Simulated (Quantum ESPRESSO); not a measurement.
# 2H-MoSSe, 1 layer, stepped through biaxial strain, part 3 of 8

Wanted: a table for 2H-MoSSe, 1 layer against biaxial strain, and what can be fitted to it.

Quantum ESPRESSO 7.5; plane-wave DFT, PBE, GBRV ultrasoft pseudopotentials.

So far. Step 2 (Relaxing cell and ions of the reference):  The last row is no step: it is a fresh SCF in the final cell with a new plane-wave basis, +0 meV from the row before. Step 3 (Relaxation with pw.x, -4 %): The relaxation lowers the energy by 14 meV an atom.

### 4. Ground state, -4 %

The self-consistent run of this member.

Contents of m0.scf.in:

```
&control
  prefix = 'm0.scf'
  outdir = './out'
  pseudo_dir = './pseudo'
  calculation = 'scf'
  tprnfor = .true.
  tefield = .true.
  dipfield = .true.
/
&system
  ibrav = 0
  nat = 3
  ntyp = 3
  ecutwfc = 40
  ecutrho = 200
  occupations = 'smearing'
  smearing = 'fd'
  degauss = 0.002
  edir = 3
  emaxpos = 0.97
  eopreg = 0.04
  eamp = 0.0
  nbnd = 17
/
&electrons
  conv_thr = 1e-09
  mixing_beta = 0.4
  electron_maxstep = 120
  mixing_mode = 'plain'
/
ATOMIC_SPECIES
  Se  78.9710  se_pbe_v1.uspp.F.UPF
  Mo  95.9500  mo_pbe_v1.uspp.F.UPF
  S   32.0600  s_pbe_v1.4.uspp.F.UPF
CELL_PARAMETERS angstrom
  3.11960051616000 0.00000000000000 0.00000000000000
  -1.55980025760000 2.70165329664000 0.00000000000000
  0.00000000000000 0.00000000000000 18.39307137800000
ATOMIC_POSITIONS crystal
  Se  0.333333333300 0.666666666700 0.409962201000
  Mo  0.000000000000 0.000000000000 0.505309609000
  S   0.333333333300 0.666666666700 0.590811446800
K_POINTS automatic
  12 12 1 0 0 0
```

The run is started by

```
$ OMP_NUM_THREADS=1 mpirun -n 4 pw.x -nk 4 -in m0.scf.in > m0.scf.out
```

The log of the run:

```text
[banner, memory and clock lines left out]
Program PWSCF v.7.5 starts
[citation notice left out]

[...]
bravais-lattice index     =            0
     lattice parameter (alat)  =       5.8952  a.u.
     unit-cell volume          =    1046.1151 (a.u.)^3
     number of atoms/cell      =            3
     number of atomic types    =            3
     number of electrons       =        26.00
     number of Kohn-Sham states=           17
     kinetic-energy cutoff     =      40.0000  Ry
     charge density cutoff     =     200.0000  Ry
     scf convergence threshold =      1.0E-09
     mixing beta               =       0.4000
     number of iterations used =            8  plain     mixing
     Exchange-correlation=  SLA  PW   PBX  PBC
                           (   1   4   3   4   0   0   0)

[...]
PseudoPot. # 1 for Se read from file:
     ./pseudo/se_pbe_v1.uspp.F.UPF
     Pseudo is Ultrasoft + core correction, Zval =  6.0
     Generated by new atomic code, or converted to UPF format
     Using radial grid of  877 points,  6 beta functions with:
                l(1) =   0
                l(2) =   0
                l(3) =   1
                l(4) =   1
                l(5) =   2
                l(6) =   2
     Q(r) pseudized with  8 coefficients,  rinner =    1.300   1.300   1.300
                                                       1.300   1.300

     PseudoPot. # 2 for Mo read from file:
     ./pseudo/mo_pbe_v1.uspp.F.UPF
     Pseudo is Ultrasoft + core correction, Zval = 14.0
     Generated by new atomic code, or converted to UPF format
     Using radial grid of  889 points,  6 beta functions with:
                l(1) =   0
                l(2) =   0
                l(3) =   1
                l(4) =   1
                l(5) =   2
                l(6) =   2
     Q(r) pseudized with  6 coefficients,  rinner =    1.000   1.000   1.000
                                                       1.000   1.000

     PseudoPot. # 3 for S  read from file:
     ./pseudo/s_pbe_v1.4.uspp.F.UPF
     Pseudo is Ultrasoft + core correction, Zval =  6.0
     Generated by new atomic code, or converted to UPF format
     Using radial grid of  907 points,  6 beta functions with:
                l(1) =   0
                l(2) =   0
                l(3) =   1
                l(4) =   1
                l(5) =   2
                l(6) =   2
     Q(r) pseudized with  8 coefficients,  rinner =    1.300   1.300   1.300
                                                       1.300   1.300

     atomic species   valence    mass     pseudopotential
     Se                6.00    78.97100     Se( 1.00)
     Mo               14.00    95.95000     Mo( 1.00)
     S                 6.00    32.06000     S ( 1.00)

     No symmetry found

[...]
number of k points=    74  Fermi-Dirac smearing, width (Ry)=  0.0020
[...]
Dense  grid:    49903 G-vectors     FFT dimensions: (  27,  27, 160)

     Smooth grid:    35749 G-vectors     FFT dimensions: (  24,  24, 144)

     Initial potential from superposition of free atoms

     starting charge      25.9988, renormalised to      26.0000

     negative rho (up, down):  2.275E-03 0.000E+00

     Adding external electric field

     Computed dipole along edir(3) :
        Dipole               -0.0000 Ry au,         -0.0001 Debye
        Dipole field         -0.0000 Ry au,

        Potential amp.        0.0000 Ry
        Total length         33.3676 bohr

     Starting wfcs are   21 randomized atomic wfcs

     per-process dynamical memory:    59.1 Mb

     Self-consistent Calculation

     iteration #  1     ecut=    40.00 Ry     beta= 0.40
     Davidson diagonalization with overlap
     ethr =  1.00E-02,  avg # of iterations =  2.0

     negative rho (up, down):  2.325E-03 0.000E+00

     Adding external electric field

     Computed dipole along edir(3) :
        Dipole               -0.4729 Ry au,         -1.2021 Debye
        Dipole field         -0.0057 Ry au,

        Potential amp.        0.3791 Ry
        Total length         33.3676 bohr

     total energy              =    -207.08622403 Ry
     estimated scf accuracy    <       0.27363440 Ry

     iteration #  2     ecut=    40.00 Ry     beta= 0.40
[...]
negative rho (up, down):  2.246E-03 0.000E+00

[...]
Dipole                0.0588 Ry au,          0.1494 Debye
[...]
total energy              =    -207.05282328 Ry
     estimated scf accuracy    <       1.51911743 Ry

     iteration #  3     ecut=    40.00 Ry     beta= 0.40
[...]
negative rho (up, down):  2.249E-03 0.000E+00

[...]
Dipole               -0.0826 Ry au,         -0.2099 Debye
[...]
total energy              =    -207.18743523 Ry
     estimated scf accuracy    <       0.10852628 Ry

     iteration #  4     ecut=    40.00 Ry     beta= 0.40
[...]
negative rho (up, down):  2.303E-03 0.000E+00

[...]
Dipole               -0.0716 Ry au,         -0.1820 Debye
[...]
total energy              =    -207.19858275 Ry
     estimated scf accuracy    <       0.00916542 Ry

     iteration #  5     ecut=    40.00 Ry     beta= 0.40
[...]
negative rho (up, down):  2.309E-03 0.000E+00

[...]
Dipole               -0.0668 Ry au,         -0.1698 Debye
[...]
total energy              =    -207.19981678 Ry
     estimated scf accuracy    <       0.00165926 Ry

     iteration #  6     ecut=    40.00 Ry     beta= 0.40
[...]
negative rho (up, down):  2.324E-03 0.000E+00

[...]
Dipole               -0.0690 Ry au,         -0.1754 Debye
[...]
total energy              =    -207.20015536 Ry
     estimated scf accuracy    <       0.00028519 Ry

[...]
iteration #  9     ecut=    40.00 Ry     beta= 0.40
[...]
negative rho (up, down):  2.332E-03 0.000E+00

[...]
Dipole               -0.0695 Ry au,         -0.1768 Debye
[...]
total energy              =    -207.20018762 Ry
     estimated scf accuracy    <       0.00000039 Ry

     iteration # 10     ecut=    40.00 Ry     beta= 0.40
[...]
negative rho (up, down):  2.332E-03 0.000E+00

[...]
Dipole               -0.0695 Ry au,         -0.1767 Debye
[...]
total energy              =    -207.20018783 Ry
     estimated scf accuracy    <       0.00000004 Ry

     iteration # 11     ecut=    40.00 Ry     beta= 0.40
[...]
negative rho (up, down):  2.333E-03 0.000E+00

[...]
Dipole               -0.0696 Ry au,         -0.1768 Debye
[...]
total energy              =    -207.20018786 Ry
     estimated scf accuracy    <       0.00000002 Ry

     iteration # 12     ecut=    40.00 Ry     beta= 0.40
[...]
negative rho (up, down):  2.333E-03 0.000E+00

[...]
Dipole               -0.0696 Ry au,         -0.1770 Debye
[...]
End of self-consistent calculation

          k = 0.0000 0.0000 0.0000 (  4383 PWs)   bands (ev):

   -60.4368 -34.6579 -34.3152 -34.3152 -14.3060 -13.0119  -5.4826  -2.0973
    -1.8944  -1.8944  -0.5510  -0.5510  -0.1694   3.4085   3.4085   3.7818
     3.7818

          k = 0.0000 0.0962 0.0000 (  4429 PWs)   bands (ev):

   -60.4336 -34.6518 -34.3460 -34.3222 -14.1918 -12.9493  -5.3461  -2.3934
    -2.0062  -1.8052  -0.7028  -0.6380  -0.1336   3.1827   3.2859   3.4419
     3.7541

[...]
the Fermi energy is     1.0132 ev

!    total energy              =    -207.20018786 Ry
     estimated scf accuracy    <          3.6E-10 Ry
     smearing contrib. (-TS)   =      -0.00000000 Ry
     internal energy E=F+TS    =    -207.20018786 Ry

     The total energy is F=E-TS. E is the sum of the following terms:
     one-electron contribution =    -991.97863137 Ry
     hartree contribution      =     497.72966189 Ry
     xc contribution           =     -57.66310938 Ry
     ewald contribution        =     344.71183278 Ry
     electric field correction =       0.00005822 Ry

     convergence has been achieved in  12 iterations

     negative rho (up, down):  2.333E-03 0.000E+00

     Forces acting on atoms (cartesian axes, Ry/au):

     atom    1 type  1   force =     0.00000006    0.00000004    0.00007793
     atom    2 type  2   force =    -0.00000011   -0.00000008   -0.00023127
     atom    3 type  3   force =     0.00000005    0.00000004    0.00015334

     Total force =     0.000288     Total SCF correction =     0.000047
     SCF correction compared to forces is large: reduce conv_thr to get better values

[...]
```

Run time: 28 s. Hardware: 4 MPI ranks of Arm Neoverse V2, shared host; peak memory 0.54 GiB; 1.8 min of CPU time.

This step gave:

- free energy: -2819.1022 eV
- Fermi energy: 1.013 eV
- dipole along the normal: -0.03685 e·Å
- valence top, on the run's zero: 0.3180 eV
- conduction bottom, on the run's zero: 1.847 eV
- gap by band count: 1.529 eV

### 5. Electrostatic potential, -4 %

plot_num = 11 writes the bare and Hartree potential, from which vacuum levels or, in a crystal, the mean potential are read.

Contents of m0.pot.in:

```
&inputpp
  prefix = 'm0.scf'
  outdir = './out'
  filplot = 'm0.pot.dat'
  plot_num = 11
/
```

The run is started by

```
$ OMP_NUM_THREADS=1 mpirun -n 4 pp.x -in m0.pot.in > m0.pot.out
```

The log of the run:

```text
[banner, memory and clock lines left out]
Program POST-PROC v.7.5 starts

          URL

     ./out/m0.scf.save/

     IMPORTANT: XC functional enforced from input :
     Exchange-correlation= PBE
                           (   1   4   3   4   0   0   0)
     Any further DFT definition will be discarded
     Please, verify this is what you really want

     negative rho (up, down):  2.333E-03 0.000E+00

     Adding external electric field

     Computed dipole along edir(3) :
        Dipole               -0.0696 Ry au,         -0.1770 Debye
        Dipole field         -0.0008 Ry au,

        Potential amp.        0.0558 Ry
        Total length         33.3676 bohr

     Calling punch_plot, plot_num =  11

     Adding external electric field

     Computed dipole along edir(3) :
        Dipole               -0.0696 Ry au,         -0.1770 Debye
        Dipole field         -0.0008 Ry au,

        Potential amp.        0.0558 Ry
        Total length         33.3676 bohr

     Writing data to file  m0.pot.dat
     Message from routine chdens:
     namelist plot not found or invalid, exiting
```

The job ended after 0.95 s (4 MPI ranks; peak memory 0.1 GiB; 3.5 s of CPU time).

This step gave:

| Property | Result |
| --- | --- |
| slope of the potential above | 7.24e-5 eV/Å |
| upper vacuum line continued to the top atoms, over the valence top | 5.880 eV |
| slope of the potential below | -4.51e-5 eV/Å |
| lower vacuum line continued to the bottom atoms, over the valence top | 5.090 eV |
| vacuum level at the upper face over the valence top of the mesh | 5.881 eV |
| vacuum level at the lower face over the valence top of the mesh | 5.090 eV |

Electrostatic potential energy of an electron, with the sawtooth; zero at the highest filled level of the SCF mesh. Table of potential energy, planar mean by z:

z (Å), potential energy, planar mean (eV) and a bar from the least value:
```
        0        5.3 #############################
        1        5.1 #############################
        2        5.1 #############################
        3        5.1 #############################
        4        5.1 #############################
        5        5.1 #############################
        6        4.5 #############################
        7       -6.7 ################
        8      -10.5 ############
        9      -21.9 
       10       -7.6 ###############
       11      -12.8 ##########
       12        4.4 ############################
       13        5.8 ##############################
       14        5.9 ##############################
       15        5.9 ##############################
       16        5.9 ##############################
       17        5.9 ##############################
       18        5.7 ##############################
```

(Continued in part 4 of 8.)

[Logs are printed without paths, hosts, clocks, repeated set-up lines and the standing remarks that a program may print on its own settings, such as how far it seeks lower states.]

[Hosts, paths, dates, database ids (printed as entryN), source tags and the programs' standing remarks are cut or masked in the printed files.]

[Maps of the electrostatic potential energy from the unnamed code leave out the sawtooth potential of an applied field or a dipole correction, so their vacuum need not be flat; planar profiles and work functions include it.]
